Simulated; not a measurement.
# Ta(100) / 1 layer CaO / Ta(100): current against voltage

Wanted: I(V), the biased transmission and the potential profile of Ta(100) / 1 layer CaO / Ta(100).

Program: an electronic-structure code. Level of theory: plane-wave DFT, PBE+D3(BJ), PAW files; relaxation of a short slab with its lowest layers held; PAW set soft_1, in the first sound run; inputs show where later runs differ. Results are calculated unless marked as measured.

## (1) Set-up

The cell holds 10 atoms: 8 Ta, 1 O and 1 Ca. Its edges and angles: a = 3.303 Å, b = 3.303 Å, c = 29.528 Å, α = 90.0°, β = 90.0°, γ = 90.0°. It derives from CaO and Ta. Vacuum lies along c.

## (2) Relaxing the junction's middle

The distances at the junction aren't known in advance. A short slab of four layers a side finds them cheaply; its lowest layers are held. D3(BJ) dispersion is added in case the barrier binds weakly; it also acts between the metal's atoms, where it tends to overbind.

The input, input.yaml:

```yaml
crystal:
  lattice:
    - [3.30256, 0.0, 0.0]
    - [0.0, 3.30256, 0.0]
    - [0.0, 0.0, 29.5277808575]
  atoms:
    - { symbol: Ta, position: [0.5, 0.5, 0.2031984736] }
    - { symbol: Ta, position: [0.0, 0.0, 0.2591214029] }
    - { symbol: Ta, position: [0.5, 0.5, 0.3150443321] }
    - { symbol: Ta, position: [0.0, 0.0, 0.3709672614] }
    - { symbol: O, position: [0.0, 0.0, 0.4492003816] }
    - { symbol: Ca, position: [0.5, 0.5, 0.4492003816] }
    - { symbol: Ta, position: [0.0, 0.0, 0.5274335018] }
    - { symbol: Ta, position: [0.5, 0.5, 0.583356431] }
    - { symbol: Ta, position: [0.0, 0.0, 0.6392793603] }
    - { symbol: Ta, position: [0.5, 0.5, 0.6952022896] }
kpoints:
  mp_grid: { grid: [8, 8, 1] }
hamiltonian:
  xc: pbe
  dispersion: d3bj
  pseudopotentials: { kind: paw, paw: { folder: soft_1 } }
scf:
  occupations: { method: fermi_dirac, width: 0.1 }
relax:
  f_tol: 0.03
  max_steps: 80
  constraints: [{ sites: [0, 1] }]
output:
  write_potential: true
  write_density: true
  volumetric_format: npy
```

Run with:

```
dft run input.yaml --threads 4 --pin off --max-ram 15360MiB --backend cpu --events-out ev --progress --plain --runs-dir out
```

Numbers of over 12 decimals in the logs are rounded to 6 here.

Log:

```text
Warning: crystal.symmetry: narrowed to the stabiliser of the relax constraints — unitary ops 16 → 8; lowered at sites 0, 1, 8, 9 (the operations that carried what is held of a site onto what its image site leaves free; the constrained walk keeps no symmetry that its constraints do not admit)
Engine: dft, aarch64-unknown-linux-gnu
Pseudopotentials: kind: paw
Pseudopotential: Ta, paw, valence charge 13, recommended cutoff 420 eV (normal), soft_1/Ta.paw
Pseudopotential: O, paw, valence charge 6, recommended cutoff 420 eV (normal), soft_1/O.paw
Pseudopotential: Ca, paw, valence charge 10, recommended cutoff 420 eV (normal), soft_1/Ca.paw
Functional definition: PBE
  parameter kappa = 0.804
  parameter beta = 0.066725
  exchange = pbe_x(kappa = kappa, mu = beta*pi^2/3)
  correlation = pbe_c(beta = beta)
Crystal: 10 atoms, lattice volume = 322.057 Å³
Basis set: ecut = 420 eV, 6331 PW (Γ), exchange–correlation on 48×48×400 points (8 copies of the dense FFT grid, shifted against one another)
Bands: 72, of which v1, the nominal top of the filled ones, is band 60 counted from 1 (59 counted from 0)
Symmetry: 8 space group operations
k-points: 15 of 64
Non-local potential: Ta, projectors of the file, l = 0: 3, l = 1: 2, l = 2: 2, l = 3: 1
Non-local potential: O, projectors of the file, l = 0: 2, l = 1: 2, l = 2: 1
Non-local potential: Ca, projectors of the file, l = 0: 3, l = 1: 2, l = 2: 2
PAW form: soft (Blöchl's): semilocal exchange-correlation on the pseudo side does not see the compensation charge
PAW one-centre angular grid: Ta, 590 points (default); XC on 64 Gauss nodes
PAW one-centre angular grid: O, 110 points (default); XC on 64 Gauss nodes
PAW one-centre angular grid: Ca, 110 points (default); XC on 64 Gauss nodes
Initial density: superposition of atomic densities (neutral atoms: chi_scale 0, normalization atom)
Initial wavefunctions: pseudopotential atomic-orbital guess
Functional: x = pbe(κ = 0.804, μ = 0.219515), c = pbe(β = 0.066725)
SCF iter   1: F=—  HF=-81860.366510 eV  |F-HF|=—  |Δ(HF+E_count)|=         —  Δρ=6.19e-2  dr2=1.13e2  ethr=3.10e-3  ⟨swp⟩=12.5  Hψ=5555  notcnv=0  defer=2
preconditioner: auto → LDOS  [metal: Δε(μ)=0.005 eV  Ē_g=4.860 eV  σ=0.100 eV  W_gap=0.01  n_scr=72 (ndim 8)  ℏωp=14.0 eV  f_vac=0.379  D(μ)=7.56/eV (n_scr^D=46)  β→1.0]
SCF iter   2: F=—  HF=-81882.458812 eV  |F-HF|=—  |Δ(HF+E_count)|=    2.21e1  Δρ=1.25e-1  dr2=1.97e3  ethr=3.10e-3  ⟨swp⟩=13.5  Hψ=10551  notcnv=0  defer=4  recentre
SCF iter   3: F=—  HF=-81855.670962 eV  |F-HF|=—  |Δ(HF+E_count)|=    2.68e1  Δρ=3.82e-2  dr2=7.19e1  ethr=3.10e-3  ⟨swp⟩=11.9  Hψ=5721  notcnv=0  defer=8
SCF iter   4: F=—  HF=-81853.505730 eV  |F-HF|=—  |Δ(HF+E_count)|=    2.17e0  Δρ=1.62e-2  dr2=1.50e1  ethr=3.10e-3  ⟨swp⟩=7.1  Hψ=2551  notcnv=0  defer=9
SCF iter   5: F=—  HF=-81852.654623 eV  |F-HF|=—  |Δ(HF+E_count)|=   8.51e-1  Δρ=4.70e-3  dr2=8.01e-1  ethr=3.10e-3  ⟨swp⟩=4.5  Hψ=2073  notcnv=0  defer=1
SCF iter   6: F=—  HF=-81852.357148 eV  |F-HF|=—  |Δ(HF+E_count)|=   2.97e-1  Δρ=6.11e-3  dr2=1.25e0  ethr=6.68e-4  ⟨swp⟩=3.9  Hψ=1820  notcnv=0  defer=1
SCF iter   7: F=—  HF=-81853.322153 eV  |F-HF|=—  |Δ(HF+E_count)|=   9.65e-1  Δρ=9.77e-3  dr2=2.14e1  ethr=6.68e-4  ⟨swp⟩=7.0  Hψ=3363  notcnv=0  defer=2  recentre
SCF iter   8: F=—  HF=-81852.301756 eV  |F-HF|=—  |Δ(HF+E_count)|=    1.02e0  Δρ=1.94e-3  dr2=2.14e-1  ethr=6.68e-4  ⟨swp⟩=6.5  Hψ=2689  notcnv=0  defer=3
SCF iter   9: F=—  HF=-81852.295440 eV  |F-HF|=—  |Δ(HF+E_count)|=   6.32e-3  Δρ=9.22e-4  dr2=2.79e-2  ethr=1.78e-4  ⟨swp⟩=4.4  Hψ=1664  notcnv=0  defer=1
SCF iter  10: F=—  HF=-81852.292919 eV  |F-HF|=—  |Δ(HF+E_count)|=   2.52e-3  Δρ=3.60e-4  dr2=1.02e-2  ethr=2.33e-5  ⟨swp⟩=2.1  Hψ=1328  notcnv=0
SCF iter  11: F=—  HF=-81852.294261 eV  |F-HF|=—  |Δ(HF+E_count)|=   1.34e-3  Δρ=1.97e-4  dr2=1.17e-2  ethr=8.53e-6  ⟨swp⟩=1.9  Hψ=1247  notcnv=0
SCF iter  12: F=—  HF=-81852.293762 eV  |F-HF|=—  |Δ(HF+E_count)|=   5.00e-4  Δρ=1.62e-4  dr2=9.39e-3  ethr=8.53e-6  ⟨swp⟩=1.2  Hψ=1084  notcnv=0
SCF iter  13: F=—  HF=-81852.293297 eV  |F-HF|=—  |Δ(HF+E_count)|=   4.64e-4  Δρ=1.29e-4  dr2=6.17e-3  ethr=7.82e-6  ⟨swp⟩=1.2  Hψ=1085  notcnv=0
SCF iter  14: F=—  HF=-81852.293181 eV  |F-HF|=—  |Δ(HF+E_count)|=   1.16e-4  Δρ=7.24e-5  dr2=1.67e-3  ethr=5.14e-6  ⟨swp⟩=1.8  Hψ=1173  notcnv=0
SCF iter  15: F=—  HF=-81852.293952 eV  |F-HF|=—  |Δ(HF+E_count)|=   7.71e-4  Δρ=2.72e-5  dr2=3.78e-6  ethr=1.39e-6  ⟨swp⟩=2.2  Hψ=1296  notcnv=0
SCF iter  16: F=-81852.293960 eV  HF=-81852.293960 eV  |F-HF|=5.68e-7  |Δ(HF+E_count)|=   7.87e-6  Δρ=1.77e-5  dr2=9.14e-7  ethr=3.15e-9  ⟨swp⟩=14.7  Hψ=9988  notcnv=0
SCF 1 converged in 16 iterations: F = -81852.293960 eV  dr2 = 9.14e-7
  greatest PAW one-centre occupation: 0.999 electrons in one spin orbital (limit 2), on the Ta atom at site 8 (counted from 0), in its partial waves of l = 0
relax step   1: F+E_penalty+E_count = -81852.29395954 eV  Δ(F+E_penalty+E_count) = +0.000e0 eV  max|allowed force component| = 9.753e-1 eV/Å  Δτ_max = 0.0000 Å  (16 SCF iters, dr2 threshold 2.25e-5 eV, accepted)
Initial density: handed on by an earlier stage of this run
Initial wavefunctions: those handed on with the density
SCF iter   1: F=—  HF=-81852.541607 eV  |F-HF|=—  |Δ(HF+E_count)|=         —  Δρ=1.09e-2  dr2=4.39e0  ethr=3.10e-3  ⟨swp⟩=8.3  Hψ=2942  notcnv=0  defer=1
preconditioner: auto → LDOS  [metal: Δε(μ)=0.040 eV  Ē_g=3.934 eV  σ=0.100 eV  W_gap=0.10  n_scr=72 (ndim 8)  ℏωp=14.0 eV  f_vac=0.387  D(μ)=10.68/eV (n_scr^D=82)  β→1.0]
SCF iter   2: F=—  HF=-81852.426157 eV  |F-HF|=—  |Δ(HF+E_count)|=   1.15e-1  Δρ=4.43e-3  dr2=1.63e-1  ethr=3.10e-3  ⟨swp⟩=2.7  Hψ=1427  notcnv=0  defer=1
SCF iter   3: F=—  HF=-81852.410434 eV  |F-HF|=—  |Δ(HF+E_count)|=   1.57e-2  Δρ=1.68e-3  dr2=3.73e-2  ethr=1.35e-4  ⟨swp⟩=2.8  Hψ=2113  notcnv=0
SCF iter   4: F=—  HF=-81852.406812 eV  |F-HF|=—  |Δ(HF+E_count)|=   3.62e-3  Δρ=5.86e-4  dr2=3.88e-3  ethr=3.11e-5  ⟨swp⟩=2.1  Hψ=1386  notcnv=0
SCF iter   5: F=—  HF=-81852.406584 eV  |F-HF|=—  |Δ(HF+E_count)|=   2.28e-4  Δρ=1.98e-4  dr2=3.35e-4  ethr=3.24e-6  ⟨swp⟩=2.0  Hψ=1403  notcnv=0
SCF iter   6: F=—  HF=-81852.406573 eV  |F-HF|=—  |Δ(HF+E_count)|=   1.11e-5  Δρ=1.07e-4  dr2=4.71e-5  ethr=4.95e-8  ⟨swp⟩=12.5  Hψ=10959  notcnv=0
SCF iter   7: F=-81852.406564 eV  HF=-81852.406567 eV  |F-HF|=2.29e-6  |Δ(HF+E_count)|=   6.30e-6  Δρ=2.74e-5  dr2=4.22e-6  ethr=3.92e-8  ⟨swp⟩=13.2  Hψ=10904  notcnv=0
SCF 2 converged in 7 iterations: F = -81852.406564 eV  dr2 = 4.22e-6
  greatest PAW one-centre occupation: 0.999 electrons in one spin orbital (limit 2), on the Ta atom at site 1 (counted from 0), in its partial waves of l = 0
relax step   2: F+E_penalty+E_count = -81852.40656429 eV  Δ(F+E_penalty+E_count) = -1.126e-1 eV  max|allowed force component| = 9.252e-1 eV/Å  Δτ_max = 0.1947 Å  (7 SCF iters, dr2 threshold 5.94e-5 eV, accepted)
SCF iter   1: F=—  HF=-81852.714185 eV  |F-HF|=—  |Δ(HF+E_count)|=         —  Δρ=1.22e-2  dr2=7.25e0  ethr=3.10e-3  ⟨swp⟩=6.3  Hψ=2649  notcnv=0
preconditioner: auto → LDOS  [metal: Δε(μ)=0.010 eV  Ē_g=4.010 eV  σ=0.100 eV  W_gap=0.02  n_scr=72 (ndim 8)  ℏωp=14.0 eV  f_vac=0.396  D(μ)=10.48/eV (n_scr^D=82)  β→1.0]
SCF iter   2: F=—  HF=-81852.535066 eV  |F-HF|=—  |Δ(HF+E_count)|=   1.79e-1  Δρ=4.17e-3  dr2=2.74e-1  ethr=3.10e-3  ⟨swp⟩=2.5  Hψ=1358  notcnv=0
SCF iter   3: F=—  HF=-81852.523756 eV  |F-HF|=—  |Δ(HF+E_count)|=   1.13e-2  Δρ=2.04e-3  dr2=7.38e-2  ethr=2.29e-4  ⟨swp⟩=2.1  Hψ=1788  notcnv=0
SCF iter   4: F=—  HF=-81852.519190 eV  |F-HF|=—  |Δ(HF+E_count)|=   4.57e-3  Δρ=6.07e-4  dr2=3.05e-3  ethr=6.15e-5  ⟨swp⟩=2.1  Hψ=1473  notcnv=0
SCF iter   5: F=—  HF=-81852.518781 eV  |F-HF|=—  |Δ(HF+E_count)|=   4.09e-4  Δρ=4.56e-4  dr2=7.84e-4  ethr=2.54e-6  ⟨swp⟩=2.1  Hψ=1478  notcnv=0
SCF iter   6: F=—  HF=-81852.518670 eV  |F-HF|=—  |Δ(HF+E_count)|=   1.11e-4  Δρ=8.67e-5  dr2=6.58e-5  ethr=6.53e-7  ⟨swp⟩=2.7  Hψ=1483  notcnv=0
SCF iter   7: F=-81852.518662 eV  HF=-81852.518667 eV  |F-HF|=5.58e-6  |Δ(HF+E_count)|=   3.20e-6  Δρ=3.40e-5  dr2=1.39e-5  ethr=4.46e-8  ⟨swp⟩=13.7  Hψ=11478  notcnv=0
SCF 3 converged in 7 iterations: F = -81852.518662 eV  dr2 = 1.39e-5
relax step   3: F+E_penalty+E_count = -81852.51866167 eV  Δ(F+E_penalty+E_count) = -1.121e-1 eV  max|allowed force component| = 3.952e-1 eV/Å  Δτ_max = 0.1944 Å  (7 SCF iters, dr2 threshold 5.35e-5 eV, accepted)
[...]
relax step   4: F+E_penalty+E_count = -81852.61198166 eV  Δ(F+E_penalty+E_count) = -9.332e-2 eV  max|allowed force component| = 1.616e-1 eV/Å  Δτ_max = 0.1940 Å  (7 SCF iters, dr2 threshold 2.85e-5 eV, accepted)
[...]
relax step   5: F+E_penalty+E_count = -81852.63851822 eV  Δ(F+E_penalty+E_count) = -2.654e-2 eV  max|allowed force component| = 1.292e-1 eV/Å  Δτ_max = 0.1941 Å  (8 SCF iters, dr2 threshold 4.37e-6 eV, accepted)
[...]
relax step   6: F+E_penalty+E_count = -81852.63926107 eV  Δ(F+E_penalty+E_count) = -7.429e-4 eV  max|allowed force component| = 9.129e-2 eV/Å  Δτ_max = 0.0251 Å  (6 SCF iters, dr2 threshold 2.79e-6 eV, accepted)
[...]
relax step   7: F+E_penalty+E_count = -81852.63998755 eV  Δ(F+E_penalty+E_count) = -7.265e-4 eV  max|allowed force component| = 4.935e-3 eV/Å  Δτ_max = 0.0154 Å  (4 SCF iters, dr2 threshold 4.16e-6 eV, accepted)
iter 1 solved again at ethr=2.84e-9 eV; its pass at ethr=3.10e-3 eV (dr2=3.41e-6 eV) is discarded
SCF iter   1: F=—  HF=-81852.640282 eV  |F-HF|=—  |Δ(HF+E_count)|=         —  Δρ=2.44e-5  dr2=3.40e-6  ethr=2.84e-9  ⟨swp⟩=1.1  Hψ=2611  notcnv=0
preconditioner: auto → LDOS  [metal: Δε(μ)=0.009 eV  Ē_g=4.058 eV  σ=0.100 eV  W_gap=0.02  n_scr=72 (ndim 8)  ℏωp=14.0 eV  f_vac=0.405  D(μ)=10.63/eV (n_scr^D=82)  β→1.0]
SCF iter   2: F=—  HF=-81852.639990 eV  |F-HF|=—  |Δ(HF+E_count)|=   2.92e-4  Δρ=1.69e-5  dr2=1.77e-6  ethr=2.83e-9  ⟨swp⟩=2.1  Hψ=1973  notcnv=0
SCF iter   3: F=—  HF=-81852.639990 eV  |F-HF|=—  |Δ(HF+E_count)|=   1.54e-7  Δρ=6.55e-6  dr2=1.99e-7  ethr=1.47e-9  ⟨swp⟩=2.0  Hψ=1651  notcnv=0
SCF iter   4: F=-81852.639990 eV  HF=-81852.639990 eV  |F-HF|=5.94e-8  |Δ(HF+E_count)|=   4.13e-8  Δρ=4.44e-6  dr2=7.32e-8  ethr=8.33e-11  ⟨swp⟩=11.1  Hψ=8280  notcnv=0
SCF 8 converged in 4 iterations: F = -81852.639990 eV  dr2 = 7.32e-8
relax step   8: F+E_penalty+E_count = -81852.63998969 eV  Δ(F+E_penalty+E_count) = -2.138e-6 eV  max|allowed force component| = 5.401e-3 eV/Å  Δτ_max = 0.0000 Å  (4 SCF iters, accepted)
NSCF: frozen V_eff on 15 k-points
the band table was solved once a step of the walk had ended and its energy, with any forces and stress, was formed, with the checks that follow a solve (5104 applications of the Hamiltonian). They found nothing against the state; the energy, forces and stress were not computed again (output.eigenvalues in the input reference)
WARN: The output density's exchange-correlation potential varies sharply where the density is thin. Do not read a vacuum level from v_tot or v_xc, or from such a field of the output density. On a cell that repeats whose density bears no net charge and no dipole along the vacuum's axis use v_es (v_loc + v_h of the components); under efield.dipole_correction with no amplitude use v_es + v_field, which holds any externa [...]
SCF converged after 4 iterations
Free energy (F): -81852.639990 eV
Harris-Foulkes:  -81852.639990 eV  (|F-HF|=5.94e-8)
Internal energy: -81852.288310 eV  (E = F + TS)
E sigma→0 (E₀):  -81852.464150 eV
Entropy (-TS):   -0.351680 eV (-35.168 meV/atom)
Fermi energy:    7.655884 eV
--- Per-component energies (eV) ---
  E_band       = -2165.066115
  E_kinetic    = 3569.612741
  E_local      = -133018.294186  (includes V_loc(G=0)·N_el)
  E_nonlocal   = 55.262329
  E_hartree    = 65141.461624
  E_xc         = -2766.417418
  E_vxc        = -2115.135251  (∫ρ·V_xc dr)
  E_paw        = -67464.867567  (= ΣΔE_a)
  E_vpaw       = -939.382608  (= ΣTr[D̂ρ^β])
  E_aug_tail   = 0.001499  (compensation charges beyond the density's cutoff)
  E_ewald      = 52635.716224
  E_disp       = -4.763554  (pairwise vdW)
  E_smearing   = -0.351680  (= −TS)
  E_closure    = -0.000000  (closes the sum)
  Σ components = -81852.639990   (vs F -81852.639990, Δ=0.00e0)
--- Forces (eV/Å), atoms counted from 1 ---
  atom   1  Ta     0.00000000    -0.00000000     0.87966854
  atom   2  Ta    -0.00000000    -0.00000000    -0.87989631
  atom   3  Ta     0.00000000     0.00000000     0.00389885
  atom   4  Ta    -0.00000000     0.00000000    -0.00540088
  atom   5  O      0.00000000     0.00000000     0.00444899
  atom   6  Ca    -0.00000000    -0.00000000    -0.00029812
  atom   7  Ta     0.00000000     0.00000000     0.00085855
  atom   8  Ta    -0.00000000     0.00000000    -0.00410292
  atom   9  Ta    -0.00000000    -0.00000000    -0.00088706
  atom  10  Ta     0.00000000    -0.00000000     0.00165349
  max |Σ_I F_I| component: 5.69e-5 eV/Å
--- Band table (eV; the first three rows and the last of 15) ---
  k-point 0: bands = [... 56 lower, 8.1039, 8.1039, 8.1784, 8.1784, 8.1845, 8.2544, 8.2544, 8.3552, ... 8 higher]
  k-point 1: bands = [... 56 lower, 7.6175, 7.6461, 7.7460, 7.8585, 8.1319, 8.3584, 8.4955, 8.5657, ... 8 higher]
  k-point 2: bands = [... 56 lower, 7.0081, 7.0767, 7.5421, 7.6537, 7.9878, 8.1747, 8.3215, 8.3821, ... 8 higher]
  k-point 14: bands = [... 56 lower, 6.7388, 6.7388, 7.3120, 7.3120, 8.2337, 8.2337, 9.6634, 9.6634, ... 8 higher]
--- Relaxed structure (8 steps of the walk, 8 accepted, 0 SCFs on fresh bases) ---
  F+E_penalty+E_count = -81852.63998969 eV   max|allowed force component| = 5.401e-3 eV/Å
  atoms:
    - { symbol: Ta, position: [0.500000, 0.500000, 0.203198] }
    - { symbol: Ta, position: [0.0, 0.0, 0.25912140289] }
    - { symbol: Ta, position: [0.500000, 0.500000, 0.314639] }
    - { symbol: Ta, position: [-7.211465827362775e-18, 0, 0.366816] }
    - { symbol: O, position: [-1.5961963447992093e-17, 0, 0.440012] }
    - { symbol: Ca, position: [0.500000, 0.500000, 0.439993] }
    - { symbol: Ta, position: [-2.4901611858368955e-17, 0, 0.513098] }
    - { symbol: Ta, position: [0.500000, 0.500000, 0.565603] }
    - { symbol: Ta, position: [-3.032828590443122e-17, 0, 0.621820] }
    - { symbol: Ta, position: [0.500000, 0.500000, 0.672372] }
```

Elapsed: 81 s, on 4 threads of Arm Neoverse V1, shared host; peak memory 0.9 GiB.

Relaxation path:

```csv
step,energy less that of the first step (eV),largest force component (eV/Å)
1,0.0000,0.9753
2,-0.1126,0.9252
3,-0.2247,0.3952
4,-0.3180,0.1616
5,-0.3446,0.1292
6,-0.3453,0.0913
7,-0.3460,0.0049
8,-0.3460,0.0054
```

The atoms that moved most (Å):

```csv
atom,dx,dy,dz,length
Ta10,0.000,0.000,-0.674,0.674
Ta8,0.000,0.000,-0.524,0.524
Ta9,0.000,0.000,-0.516,0.516
Ta7,0.000,0.000,-0.423,0.423
Ca6,0.000,0.000,-0.272,0.272
O5,0.000,0.000,-0.271,0.271
Ta4,0.000,0.000,-0.123,0.123
Ta3,0.000,0.000,-0.012,0.012
```

This step gave:

```yaml
free_energy: -81852.6400 eV
energy_at_zero_smearing: -81852.4641 eV
fermi_energy: 7.656 eV
```

The largest force component on a free atom ends at 0.0054 eV/Å, under the tolerance of 0.03, after 8 steps.

[end of part 1 of 2]

[Logs are printed without paths, hosts, clocks, repeated set-up lines and the standing remarks that a program may print on its own settings, such as how far it seeks lower states.]

[Hosts, paths, dates, database ids (printed as entryN), source tags and the programs' standing remarks are cut or masked in the printed files.]
